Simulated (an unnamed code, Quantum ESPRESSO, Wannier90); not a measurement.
# straight Pt chain, spacing 2.40 Å: Wannier functions and conductance, part 3 of 6

Aim: a Wannier model and the conductance steps that follow from it, for this wire: straight Pt chain, spacing 2.40 Å.

Quantum ESPRESSO 7.5 and Wannier90 3.1.0; plane-wave DFT, PBE, GBRV ultrasoft pseudopotentials; cross-check by the unnamed code with PAW datasets.

So far. Step 2 (Ground state): The run needed 11 iterations to bring the estimated error under 1e-07 Ry. Step 6 (Localisation, bands and conductance, with dis_win_max − …): The outer window must hold at least num_wann states at every k: widen it, with enough bands computed to fill it.

### 7. Neighbour list from wannier90 -pp

Level of this step: maximally localised Wannier functions and ballistic conductance; plane-wave DFT, PBE, GBRV ultrasoft pseudopotentials (Wannier90).

The cure tried: a wider outer window, at both ends where needed.

The .win file sets projections and windows: states in the frozen window are kept exactly, the outer window gives room to disentangle.

wan.win reads:

```
num_wann = 9
num_bands = 37
num_iter = 200
num_print_cycles = 20
conv_tol = 1e-8
conv_window = 5
guiding_centres = true
dis_num_iter = 1500
dis_conv_tol = 1e-8
dis_win_min = -14.4027
dis_win_max = 16.5973
dis_froz_max = -1.9027
search_shells = 120
fermi_energy = -3.4027

transport = true
transport_mode = bulk
one_dim_axis = z
dist_cutoff = 19.1
dist_cutoff_mode = one_dim
tran_win_min = -4.0
tran_win_max = 2.0
tran_energy_step = 0.02

bands_plot = true
bands_num_points = 96
begin kpoint_path
G 0.0 0.0 0.0 Z 0.0 0.0 0.5
end kpoint_path

begin projections
Pt:s;p;d
end projections

begin unit_cell_cart
ang
  8.0000000000 0.0000000000 0.0000000000
  0.0000000000 8.0000000000 0.0000000000
  0.0000000000 0.0000000000 2.4000000000
end unit_cell_cart

begin atoms_frac
  Pt 0.0000000000 0.0000000000 0.0000000000
end atoms_frac

mp_grid = 1 1 16
begin kpoints
  0.0 0.0 0.0000000000
  0.0 0.0 0.0625000000
  0.0 0.0 0.1250000000
  0.0 0.0 0.1875000000
  0.0 0.0 0.2500000000
  0.0 0.0 0.3125000000
  0.0 0.0 0.3750000000
  0.0 0.0 0.4375000000
  0.0 0.0 0.5000000000
  0.0 0.0 0.5625000000
  0.0 0.0 0.6250000000
  0.0 0.0 0.6875000000
  0.0 0.0 0.7500000000
  0.0 0.0 0.8125000000
  0.0 0.0 0.8750000000
  0.0 0.0 0.9375000000
end kpoints
```

Launch:

```
$ OMP_NUM_THREADS=1 wannier90.x -pp wan > wan.pp.log
```

Log:

```text
[banner, memory and clock lines left out]
+---------------------------------------------------+
             |                                                   |
             |                   WANNIER90                       |
             |                                                   |
             +---------------------------------------------------+
             |                                                   |
             |        Welcome to the Maximally-Localized         |
             |        Generalized Wannier Functions code         |
             |                             |
             |                                                   |
             |                                                   |
             |  Wannier90 Developer Group:                       |
             |    Giovanni Pizzi    (EPFL)                       |
             |    Valerio Vitale    (Cambridge)                  |
             |    David Vanderbilt  (Rutgers University)         |
             |    Nicola Marzari    (EPFL)                       |
             |    Ivo Souza         (Universidad del Pais Vasco) |
             |    Arash A. Mostofi  (Imperial College London)    |
             |    Jonathan R. Yates (University of Oxford)       |
             |                                                   |
             |  For the full list of Wannier90 3.x authors,      |
             |  please check the code documentation and the      |
             |  README on the GitHub page of the code            |
             |                                                   |
             |                                                   |
             |                                                   |
             |  [ref] "Wannier90 as a community code:            |
             |        new features and applications",            |
             |        165902 (2020).                             |
             |            |
             |                                                   |
             |  in any publications arising from the use of      |
             |                                                   |
             |  [ref] "Maximally Localized Generalised Wannier   |
             |         Functions for Composite Energy Bands"     |
             |         N. Marzari and D. Vanderbilt              |
             |         Phys. Rev. B 56 12847 (1997)              |
             |                                                   |
             |  [ref] "Maximally Localized Wannier Functions     |
             |         for Entangled Energy Bands"               |
             |         I. Souza, N. Marzari and D. Vanderbilt    |
             |         Phys. Rev. B 65 035109 (2001)             |
             |                                                   |
             |                                                   |
             | Copyright (c) 1996-2020                           |
             |        The Wannier90 Developer Group and          |
             |        individual contributors                    |
             |                                                   |
             |      Release: 3.1.0        5th March    2020      |
             |                                                   |
             | This program is free software; you can            |
             | redistribute it and/or modify it under the terms  |
             | of the GNU General Public License as published by |
             | the Free Software Foundation; either version 2 of |
             | the License, or (at your option) any later version|
             |                                                   |
             | This program is distributed in the hope that it   |
             | will be useful, but WITHOUT ANY WARRANTY; without |
             | even the implied warranty of MERCHANTABILITY or   |
             | FITNESS FOR A PARTICULAR PURPOSE. See the GNU     |
             | General Public License for more details.          |
             |                                                   |
             | You should have received a copy of the GNU General|
             | Public License along with this program; if not,   |
             | write to the Free Software Foundation, Inc.,      |
             | 675 Mass Ave, Cambridge, MA 02139, USA.           |
             |                                                   |
             +---------------------------------------------------+
             +---------------------------------------------------+

 ******************************************************************************
 * -> Using CODATA 2006 constant values                                       *
 *    (                      *
 * -> Using Bohr value from CODATA                                            *
 ******************************************************************************

 Running in serial (with parallel executable)

                                    ------
                                    SYSTEM
                                    ------

                              Lattice Vectors (Ang)
                    a_1     8.000000   0.000000   0.000000
                    a_2     0.000000   8.000000   0.000000
                    a_3     0.000000   0.000000   2.400000

                   Unit Cell Volume:     153.60000  (Ang^3)

                        Reciprocal-Space Vectors (Ang^-1)
                    b_1     0.785398   0.000000   0.000000
                    b_2     0.000000   0.785398   0.000000
                    b_3     0.000000   0.000000   2.617994

 *----------------------------------------------------------------------------*
 |   Site       Fractional Coordinate          Cartesian Coordinate (Ang)     |
 +----------------------------------------------------------------------------+
 | Pt   1   0.00000   0.00000   0.00000   |    0.00000   0.00000   0.00000    |
 *----------------------------------------------------------------------------*
                                ------------
                                K-POINT GRID
                                ------------

             Grid size =  1 x  1 x 16      Total points =   16

 *---------------------------------- MAIN ------------------------------------*
 |  Number of Wannier Functions               :                 9             |
 |  Number of Objective Wannier Functions     :                 9             |
 |  Number of input Bloch states              :                37             |
 |  Output verbosity (1=low, 5=high)          :                 1             |
[...]
|  Write on-site energies <0n|H|0n> to file  :                 F             |
 |  Use guiding centre to control phases      :                 T             |
 |  Use phases for initial projections        :                 F             |
 |  Iterations before starting guiding centres:                 0             |
 |  Iterations between using guiding centres  :                 1             |
 *----------------------------------------------------------------------------*
 *------------------------------- DISENTANGLE --------------------------------*
 |  Using band disentanglement                :                 T             |
 |  Total number of iterations                :              1500             |
 |  Mixing ratio                              :             0.500             |
 |  Convergence tolerence                     :         1.000E-08             |
 |  Convergence window                        :                 3             |
 *----------------------------------------------------------------------------*
 *-------------------------------- PLOTTING ----------------------------------*
 |  Plotting interpolated bandstructure       :                 T             |
 |   Number of K-path sections                :                 1             |
 |   Divisions along first K-path section     :                96             |
 |   Output format                            :           gnuplot             |
 |   Output mode                              :               s-k             |
 *----------------------------------------------------------------------------*
 |   K-space path sections:                                                   |
 |    From: G       0.000  0.000  0.000     To: Z       0.000  0.000  0.500   |
 *----------------------------------------------------------------------------*
 *------------------------------- TRANSPORT ----------------------------------*
 |  Transport mode                            :              bulk             |
 |   Hamiltonian from external files          :                 F             |
 |   System extended in                       :                 z             |
 |   Centre of the unit cell to which WF are translated (fract. coords):      |
 |                                       0.000000,    0.000000,    0.000000   |
 |  Fermi energy (eV)                         :            -3.403             |
 *----------------------------------------------------------------------------*

 *---------------------------------- K-MESH ----------------------------------*
 +----------------------------------------------------------------------------+
 |                    Distance to Nearest-Neighbour Shells                    |
 |                    ------------------------------------                    |
 |          Shell             Distance (Ang^-1)          Multiplicity         |
 |          -----             -----------------          ------------         |
 |             1                   0.163625                      2            |
 |             2                   0.327249                      2            |
 |             3                   0.490874                      2            |
 |             4                   0.654498                      2            |
 |             5                   0.785398                      4            |
 |             6                   0.802261                      8            |
 |             7                   0.818123                      2            |
 |             8                   0.850848                      8            |
 |             9                   0.926179                      8            |
 |            10                   0.981748                      2            |
 |            11                   1.022359                      8            |
 |            12                   1.110721                      4            |
 |            13                   1.122708                      8            |
 |            14                   1.134097                      8            |
 |            15                   1.145372                      2            |
 |            16                   1.157926                      8            |
[...]
|           113                   2.850640                     16            |
 |           114                   2.859080                      8            |
 |           115                   2.868615                      8            |
 |           116                   2.874023                     16            |
 |           117                   2.886479                     16            |
 |           118                   2.887407                     16            |
 |           119                   2.890372                      8            |
 |           120                   2.906445                     16            |
 +----------------------------------------------------------------------------+
 | The b-vectors are chosen automatically                                     |
 | The following shells are used:   1,  5                                     |
 +----------------------------------------------------------------------------+
 |                        Shell   # Nearest-Neighbours                        |
 |                        -----   --------------------                        |
 |                          1               2                                 |
 |                          5               4                                 |
 +----------------------------------------------------------------------------+
 | Completeness relation is fully satisfied [Eq. (B1), PRB 56, 12847 (1997)]  |
 +----------------------------------------------------------------------------+
 |                  b_k Vectors (Ang^-1) and Weights (Ang^2)                  |
 |                  ----------------------------------------                  |
 |            No.         b_k(x)      b_k(y)      b_k(z)        w_b           |
 |            ---        --------------------------------     --------        |
 |             1         0.000000    0.000000    0.163625    18.675521        |
 |             2         0.000000    0.000000   -0.163625    18.675521        |
 |             3         0.785398    0.000000    0.000000     0.810569        |
 |             4         0.000000    0.785398    0.000000     0.810569        |
 |             5         0.000000   -0.785398    0.000000     0.810569        |
 |             6        -0.785398    0.000000    0.000000     0.810569        |
 +----------------------------------------------------------------------------+
 |                           b_k Directions (Ang^-1)                          |
 |                           -----------------------                          |
 |            No.           x           y           z                         |
 |            ---        --------------------------------                     |
 |             1         0.000000    0.000000    0.163625                     |
 |             2         0.785398    0.000000    0.000000                     |
 |             3         0.000000    0.785398    0.000000                     |
 +----------------------------------------------------------------------------+

 *============================================================================*

 Starting a new Wannier90 calculation ...

 Exiting... wan.nnkp written.
```

### 8. Overlaps and projections

pw2wannier90.x computes the overlaps between neighbouring k-points and the projections.

wan.p2w.in reads:

```
&inputpp
  prefix = 'nscf'
  outdir = './out'
  seedname = 'wan'
  write_mmn = .true.
  write_amn = .true.
  write_unk = .false.
/
```

Launch:

```
$ OMP_NUM_THREADS=1 mpirun -n 4 pw2wannier90.x -in wan.p2w.in > wan.p2w.out
```

Log:

```text
[banner, memory and clock lines left out]
Program PW2WANNIER v.7.5 starts
[citation notice left out]

[...]
Reading nscf_save data

     ./out/nscf.save/

[...]
negative rho (up, down):  1.805E-01 0.000E+00
     Reading collected, re-writing distributed wavefunctions

      Spin CASE ( default = unpolarized )

  Wannier mode is: standalone

  -----------------
  *** Reading nnkp
  -----------------

  Checking info from wannier.nnkp file

  - Real lattice is ok
  - Reciprocal lattice is ok
  - K-points are ok
  - Number of wannier functions is ok (  9)
  - All guiding functions are given

  Projections:
    0.000000    0.000000    0.000000  0  1  1    1.000000
    0.000000    0.000000    0.000000  1  1  1    1.000000
    0.000000    0.000000    0.000000  1  2  1    1.000000
    0.000000    0.000000    0.000000  1  3  1    1.000000
    0.000000    0.000000    0.000000  2  1  1    1.000000
    0.000000    0.000000    0.000000  2  2  1    1.000000
    0.000000    0.000000    0.000000  2  3  1    1.000000
    0.000000    0.000000    0.000000  2  4  1    1.000000
    0.000000    0.000000    0.000000  2  5  1    1.000000

  Reading data about k-point neighbours

  All neighbours are found

  Opening pp-files

  *** Compute  A projections

  Number of local k points =       16
       1       2       3       4       5       6       7       8       9      10
      11      12      13      14      15      16
  AMN calculated

  ---------------
  *** Compute  M
  ---------------

  Number of local k points =       16
       1       2       3       4       5       6       7       8       9      10
      11      12      13      14      15      16
  MMN calculated

  *** Orbital terms are not computed

  *** SHC terms are not computed

  ----------------
  *** Write bands
  ----------------

  *** Plot info is not printed

  *** Parity info is not printed

  ------------
  *** Stop pp
  ------------

     Internal routines:
```

(Continued in part 4 of 6.)

[Logs are printed without paths, hosts, clocks, repeated set-up lines and the standing remarks that a program may print on its own settings, such as how far it seeks lower states.]

[Hosts, paths, dates, database ids (printed as entryN), source tags and the programs' standing remarks are cut or masked in the printed files.]

[Maps of the electrostatic potential energy from the unnamed code leave out the sawtooth potential of an applied field or a dipole correction, so their vacuum need not be flat; planar profiles and work functions include it.]
